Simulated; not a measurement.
**A homologous series of junctions, from (CF2)2 chain with isocyanide ends, between Au (111) faces with adatoms**

Aim: the decay constant of the conductance with molecular length.

Program: an electronic-structure code. Level of theory: DFT PBE, plane waves, PAW; relaxation of a junction, electrodes held but for their tips, in the first sound run; inputs show where later runs differ. Results are calculated unless marked as measured.

## 1. Set-up

The cell holds 84 atoms: 74 Au, 4 C, 2 N and 4 F. Its edges and angles: a = 8.825 Å, b = 8.825 Å, c = 31.204 Å, α = 90.0°, β = 90.0°, γ = 60.0°. Electrodes: Au (111) 3x3 face with an adatom; the apex atoms were set 9.924 Å apart; the free molecule is [C-]#[N+]C(F)(F)C(F)(F)[N+]#[C-]. Regions: lower lead, 37 atoms (37 Au); bridge, 10 atoms (4 C, 2 N and 4 F); upper lead, 37 atoms (37 Au). The structure is stacked along c, and the current runs across the ab planes.

## 2. Relaxing the junction, 84 atoms, molecule perfluoroalkane C2, isocyanide ends, units 2

The bridge and the electrodes' tips relax, while 72 atoms stay at the lead's spacing, so that the ends still repeat as a lead.

Contents of input.yaml:

```yaml
crystal:
  lattice:
    - [8.8246926292, 0.0, 0.0]
    - [4.4123463146, 7.6424079975, 0.0]
    - [0.0, 0.0, 31.2035258352]
  atoms:
    - { symbol: Au, position: [0.722222222, 0.722222222, 0.0] }
    - { symbol: Au, position: [0.722222222, 0.055555556, 0.0] }
    - { symbol: Au, position: [0.722222222, 0.388888889, 0.0] }
    - { symbol: Au, position: [0.055555556, 0.722222222, 0.0] }
    - { symbol: Au, position: [0.055555556, 0.055555556, 0.0] }
    - { symbol: Au, position: [0.055555556, 0.388888889, 0.0] }
    - { symbol: Au, position: [0.388888889, 0.722222222, 0.0] }
    - { symbol: Au, position: [0.388888889, 0.055555556, 0.0] }
    - { symbol: Au, position: [0.388888889, 0.388888889, 0.0] }
    - { symbol: Au, position: [0.833333333, 0.833333333, 0.076971338] }
    - { symbol: Au, position: [0.833333333, 0.166666667, 0.076971338] }
    - { symbol: Au, position: [0.833333333, 0.5, 0.076971338] }
    - { symbol: Au, position: [0.166666667, 0.833333333, 0.076971338] }
    - { symbol: Au, position: [0.166666667, 0.166666667, 0.076971338] }
    - { symbol: Au, position: [0.166666667, 0.5, 0.076971338] }
    - { symbol: Au, position: [0.5, 0.833333333, 0.076971338] }
    - { symbol: Au, position: [0.5, 0.166666667, 0.076971338] }
    - { symbol: Au, position: [0.5, 0.5, 0.076971338] }
    - { symbol: Au, position: [0.944444444, 0.944444444, 0.153942675] }
    - { symbol: Au, position: [0.944444444, 0.277777778, 0.153942675] }
    - { symbol: Au, position: [0.944444444, 0.611111111, 0.153942675] }
    - { symbol: Au, position: [0.277777778, 0.944444444, 0.153942675] }
    - { symbol: Au, position: [0.277777778, 0.277777778, 0.153942675] }
    - { symbol: Au, position: [0.277777778, 0.611111111, 0.153942675] }
    - { symbol: Au, position: [0.611111111, 0.944444444, 0.153942675] }
    - { symbol: Au, position: [0.611111111, 0.277777778, 0.153942675] }
    - { symbol: Au, position: [0.611111111, 0.611111111, 0.153942675] }
    - { symbol: Au, position: [0.055555556, 0.055555556, 0.230914013] }
    - { symbol: Au, position: [0.055555556, 0.388888889, 0.230914013] }
    - { symbol: Au, position: [0.055555556, 0.722222222, 0.230914013] }
    - { symbol: Au, position: [0.388888889, 0.055555556, 0.230914013] }
    - { symbol: Au, position: [0.388888889, 0.388888889, 0.230914013] }
    - { symbol: Au, position: [0.388888889, 0.722222222, 0.230914013] }
    - { symbol: Au, position: [0.722222222, 0.055555556, 0.230914013] }
    - { symbol: Au, position: [0.722222222, 0.388888889, 0.230914013] }
    - { symbol: Au, position: [0.722222222, 0.722222222, 0.230914013] }
    - { symbol: Au, position: [0.5, 0.5, 0.302497357] }
    - { symbol: C, position: [0.46736879, 0.500000263, 0.367064593] }
    - { symbol: "N", position: [0.448556882, 0.500000415, 0.404287635] }
    - { symbol: C, position: [0.424620897, 0.500000362, 0.449697699] }
    - { symbol: F, position: [0.411381769, 0.357554046, 0.460825215] }
    - { symbol: F, position: [0.268935356, 0.642446502, 0.460825256] }
    - { symbol: C, position: [0.575378193, 0.500000361, 0.473330951] }
    - { symbol: F, position: [0.588617227, 0.642446781, 0.462203462] }
    - { symbol: F, position: [0.731063707, 0.357554281, 0.462203351] }
    - { symbol: "N", position: [0.551442362, 0.500000096, 0.518741018] }
    - { symbol: C, position: [0.532630734, 0.500000061, 0.555964057] }
    - { symbol: Au, position: [0.5, 0.5, 0.620531306] }
    - { symbol: Au, position: [0.277777778, 0.277777778, 0.69211465] }
    - { symbol: Au, position: [0.277777778, 0.611111111, 0.69211465] }
    - { symbol: Au, position: [0.277777778, 0.944444444, 0.69211465] }
    - { symbol: Au, position: [0.611111111, 0.277777778, 0.69211465] }
    - { symbol: Au, position: [0.611111111, 0.611111111, 0.69211465] }
    - { symbol: Au, position: [0.611111111, 0.944444444, 0.69211465] }
    - { symbol: Au, position: [0.944444444, 0.277777778, 0.69211465] }
    - { symbol: Au, position: [0.944444444, 0.611111111, 0.69211465] }
    - { symbol: Au, position: [0.944444444, 0.944444444, 0.69211465] }
    - { symbol: Au, position: [0.388888889, 0.388888889, 0.769085987] }
    - { symbol: Au, position: [0.388888889, 0.722222222, 0.769085987] }
    - { symbol: Au, position: [0.388888889, 0.055555556, 0.769085987] }
    - { symbol: Au, position: [0.722222222, 0.388888889, 0.769085987] }
    - { symbol: Au, position: [0.722222222, 0.722222222, 0.769085987] }
    - { symbol: Au, position: [0.722222222, 0.055555556, 0.769085987] }
    - { symbol: Au, position: [0.055555556, 0.388888889, 0.769085987] }
    - { symbol: Au, position: [0.055555556, 0.722222222, 0.769085987] }
    - { symbol: Au, position: [0.055555556, 0.055555556, 0.769085987] }
    - { symbol: Au, position: [0.5, 0.5, 0.846057325] }
    - { symbol: Au, position: [0.5, 0.833333333, 0.846057325] }
    - { symbol: Au, position: [0.5, 0.166666667, 0.846057325] }
    - { symbol: Au, position: [0.833333333, 0.5, 0.846057325] }
    - { symbol: Au, position: [0.833333333, 0.833333333, 0.846057325] }
    - { symbol: Au, position: [0.833333333, 0.166666667, 0.846057325] }
    - { symbol: Au, position: [0.166666667, 0.5, 0.846057325] }
    - { symbol: Au, position: [0.166666667, 0.833333333, 0.846057325] }
    - { symbol: Au, position: [0.166666667, 0.166666667, 0.846057325] }
    - { symbol: Au, position: [0.611111111, 0.611111111, 0.923028662] }
    - { symbol: Au, position: [0.611111111, 0.944444444, 0.923028662] }
    - { symbol: Au, position: [0.611111111, 0.277777778, 0.923028662] }
    - { symbol: Au, position: [0.944444444, 0.611111111, 0.923028662] }
    - { symbol: Au, position: [0.944444444, 0.944444444, 0.923028662] }
    - { symbol: Au, position: [0.944444444, 0.277777778, 0.923028662] }
    - { symbol: Au, position: [0.277777778, 0.611111111, 0.923028662] }
    - { symbol: Au, position: [0.277777778, 0.944444444, 0.923028662] }
    - { symbol: Au, position: [0.277777778, 0.277777778, 0.923028662] }
kpoints:
  mp_grid: { grid: [2, 2, 1] }
scf:
  occupations: { method: fermi_dirac, width: 0.1 }
hamiltonian:
  xc: pbe
relax:
  constraints:
    - { sites: [0, 1, 2, 3, 4, 5, 6, 7, 8, 9, 10, 11, 12, 13, 14, 15, 16, 17, 18, 19, 20, 21, 22, 23, 24, 25, 26, 27, 28, 29, 30, 31, 32, 33, 34, 35, 48, 49, 50, 51, 52, 53, 54, 55, 56, 57, 58, 59, 60, 61, 62, 63, 64, 65, 66, 67, 68, 69, 70, 71, 72, 73, 74, 75, 76, 77, 78, 79, 80, 81, 82, 83] }
  f_tol: 0.05
  max_steps: 35
```

Command:

```console
> dft run input.yaml --threads 16 --pin off --max-ram 61440MiB --backend cuda --events-out ev --progress --plain --runs-dir out --max-vram 78GiB
```

Numbers of over 12 decimals in the logs are rounded to 6 here.

Log:

```text
Warning: the atoms were moved onto the symmetric positions of the space group found under crystal.symmetry.tolerance 1.0e-5 (fractional; no operation is sought that the atoms, as they stand in a round, miss by more than twice it, and no atom is moved by as much as it), and the run uses the moved positions. Before a round's move an operation carried an atom to 7.43e-6 Å from where it should land, the largest such dist [...]
[...]
SCF 1 converged in 8 iterations: F = -978040.908746 eV  dr2 = 4.11e-6
[...]
SCF 2 converged in 5 iterations: F = -978041.077153 eV  dr2 = 8.30e-5
[...]
SCF 3 converged in 6 iterations: F = -978041.133741 eV  dr2 = 1.79e-6
[...]
SCF 4 converged in 5 iterations: F = -978041.141254 eV  dr2 = 6.80e-6
[...]
SCF 5 converged in 6 iterations: F = -978041.144636 eV  dr2 = 9.94e-8
[...]
SCF 6 converged in 6 iterations: F = -978041.148134 eV  dr2 = 3.35e-7
[...]
SCF 7 converged in 6 iterations: F = -978041.152828 eV  dr2 = 2.06e-7
[...]
SCF 8 converged in 3 iterations: F = -978041.152828 eV  dr2 = 4.87e-8
[...]
SCF 9 converged in 7 iterations: F = -978041.155897 eV  dr2 = 6.79e-8
[...]
SCF converged after 7 iterations
[...]
- { symbol: Au, position: [0.611111111, 0.277778, 0.153943] }
    - { symbol: Au, position: [0.611111, 0.611111111, 0.153943] }
    - { symbol: Au, position: [0.055556, 0.055556, 0.230914] }
    - { symbol: Au, position: [0.055556, 0.388889, 0.230914] }
    - { symbol: Au, position: [0.055556, 0.722222, 0.230914] }
    - { symbol: Au, position: [0.388888889, 0.055556, 0.230914] }
    - { symbol: Au, position: [0.388889, 0.388889, 0.230914] }
    - { symbol: Au, position: [0.388889, 0.722222, 0.230914] }
    - { symbol: Au, position: [0.722222, 0.055556, 0.230914] }
    - { symbol: Au, position: [0.722222, 0.388889, 0.230914] }
    - { symbol: Au, position: [0.722222, 0.722222, 0.230914] }
    - { symbol: Au, position: [0.499427, 0.500037, 0.302343] }
    - { symbol: C, position: [0.488300, 0.499987, 0.364602] }
    - { symbol: N, position: [0.475743, 0.499939, 0.402536] }
    - { symbol: C, position: [0.430055, 0.499960, 0.445623] }
    - { symbol: F, position: [0.417049, 0.355996, 0.453964] }
    - { symbol: F, position: [0.273018, 0.643854, 0.453951] }
    - { symbol: C, position: [0.569945, 0.500040, 0.477405] }
    - { symbol: F, position: [0.582951, 0.644004, 0.469065] }
    - { symbol: F, position: [0.726982, 0.356146, 0.469077] }
    - { symbol: N, position: [0.524257, 0.500061, 0.520492] }
    - { symbol: C, position: [0.511700, 0.500013, 0.558427] }
    - { symbol: Au, position: [0.500573, 0.499963, 0.620686] }
    - { symbol: Au, position: [0.277778, 0.277778, 0.692115] }
    - { symbol: Au, position: [0.277778, 0.611111111, 0.692115] }
    - { symbol: Au, position: [0.277778, 0.944444, 0.692115] }
    - { symbol: Au, position: [0.611111111, 0.277778, 0.692115] }
    - { symbol: Au, position: [0.611111, 0.611111111, 0.692115] }
    - { symbol: Au, position: [0.611111, 0.944444, 0.692115] }
    - { symbol: Au, position: [0.944444, 0.277778, 0.692115] }
    - { symbol: Au, position: [0.944444, 0.611111111, 0.692115] }
    - { symbol: Au, position: [0.944444, 0.944444, 0.692115] }
    - { symbol: Au, position: [0.388889, 0.388889, 0.769086] }
    - { symbol: Au, position: [0.388889, 0.722222, 0.769086] }
    - { symbol: Au, position: [0.388888889, 0.055556, 0.769086] }
    - { symbol: Au, position: [0.722222, 0.388889, 0.769086] }
    - { symbol: Au, position: [0.722222, 0.722222, 0.769086] }
    - { symbol: Au, position: [0.722222, 0.055556, 0.769086] }
    - { symbol: Au, position: [0.055556, 0.388889, 0.769086] }
    - { symbol: Au, position: [0.055556, 0.722222, 0.769086] }
    - { symbol: Au, position: [0.055556, 0.055556, 0.769086] }
    - { symbol: Au, position: [0.5, 0.500000, 0.846057] }
    - { symbol: Au, position: [0.500000, 0.833333, 0.846057] }
    - { symbol: Au, position: [0.5, 0.166666667, 0.846057] }
    - { symbol: Au, position: [0.833333, 0.500000, 0.846057] }
    - { symbol: Au, position: [0.833333, 0.833333, 0.846057] }
    - { symbol: Au, position: [0.833333, 0.166666667, 0.846057] }
    - { symbol: Au, position: [0.166667, 0.500000, 0.846057] }
    - { symbol: Au, position: [0.166667, 0.833333, 0.846057] }
    - { symbol: Au, position: [0.166667, 0.166666667, 0.846057] }
    - { symbol: Au, position: [0.611111, 0.611111111, 0.923029] }
    - { symbol: Au, position: [0.611111, 0.944444, 0.923029] }
    - { symbol: Au, position: [0.611111111, 0.277778, 0.923029] }
    - { symbol: Au, position: [0.944444, 0.611111111, 0.923029] }
    - { symbol: Au, position: [0.944444, 0.944444, 0.923029] }
    - { symbol: Au, position: [0.944444, 0.277778, 0.923029] }
    - { symbol: Au, position: [0.277778, 0.611111111, 0.923029] }
    - { symbol: Au, position: [0.277778, 0.944444, 0.923029] }
    - { symbol: Au, position: [0.277778, 0.277778, 0.923029] }
```

It took 15 s on 1 × NVIDIA GB200 with 16 threads of Arm Neoverse V2, shared host; peak memory 1.9 GiB.

The steps of the relaxation:

| step | energy less that of the first step (eV) | largest force component (eV/Å) |
| --- | --- | --- |
| 1 | 0.0000 | 2.0668 |
| 2 | -0.1684 | 0.8052 |
| 3 | -0.2250 | 0.2641 |
| 4 | -0.2325 | 0.1556 |
| 5 | -0.2359 | 0.1036 |
| 6 | -0.2394 | 0.0837 |
| 7 | -0.2441 | 0.0445 |
| 8 | -0.2441 | 0.0444 |
| 9 | -0.2472 | 0.0340 |

The atoms that moved most (Å):

| atom | dx | dy | dz | length |
| --- | --- | --- | --- | --- |
| N39 | 0.240 | 0.000 | -0.055 | 0.246 |
| N46 | -0.240 | 0.000 | 0.055 | 0.246 |
| F45 | -0.042 | -0.011 | 0.214 | 0.219 |
| F42 | 0.042 | 0.011 | -0.214 | 0.219 |
| F41 | 0.043 | -0.012 | -0.214 | 0.219 |
| F44 | -0.043 | 0.012 | 0.214 | 0.219 |
| C38 | 0.185 | 0.000 | -0.077 | 0.200 |
| C47 | -0.185 | 0.000 | 0.077 | 0.200 |

This step gave:

| Property | Result |
| --- | --- |
| energy at zero smearing | -978040.5526 eV |

The largest force component on a free atom ends at 0.034 eV/Å, under the limit of 0.05. The apex atoms end 9.93 Å apart, and their nearest bridge atoms lie at 1.95 Å (Au–C) and 1.95 Å (Au–C).

(Part 1 of 4 ends here.)

[Logs are printed without paths, hosts, clocks, repeated set-up lines and the standing remarks that a program may print on its own settings, such as how far it seeks lower states.]

[Hosts, paths, dates, database ids (printed as entryN), source tags and the programs' standing remarks are cut or masked in the printed files.]
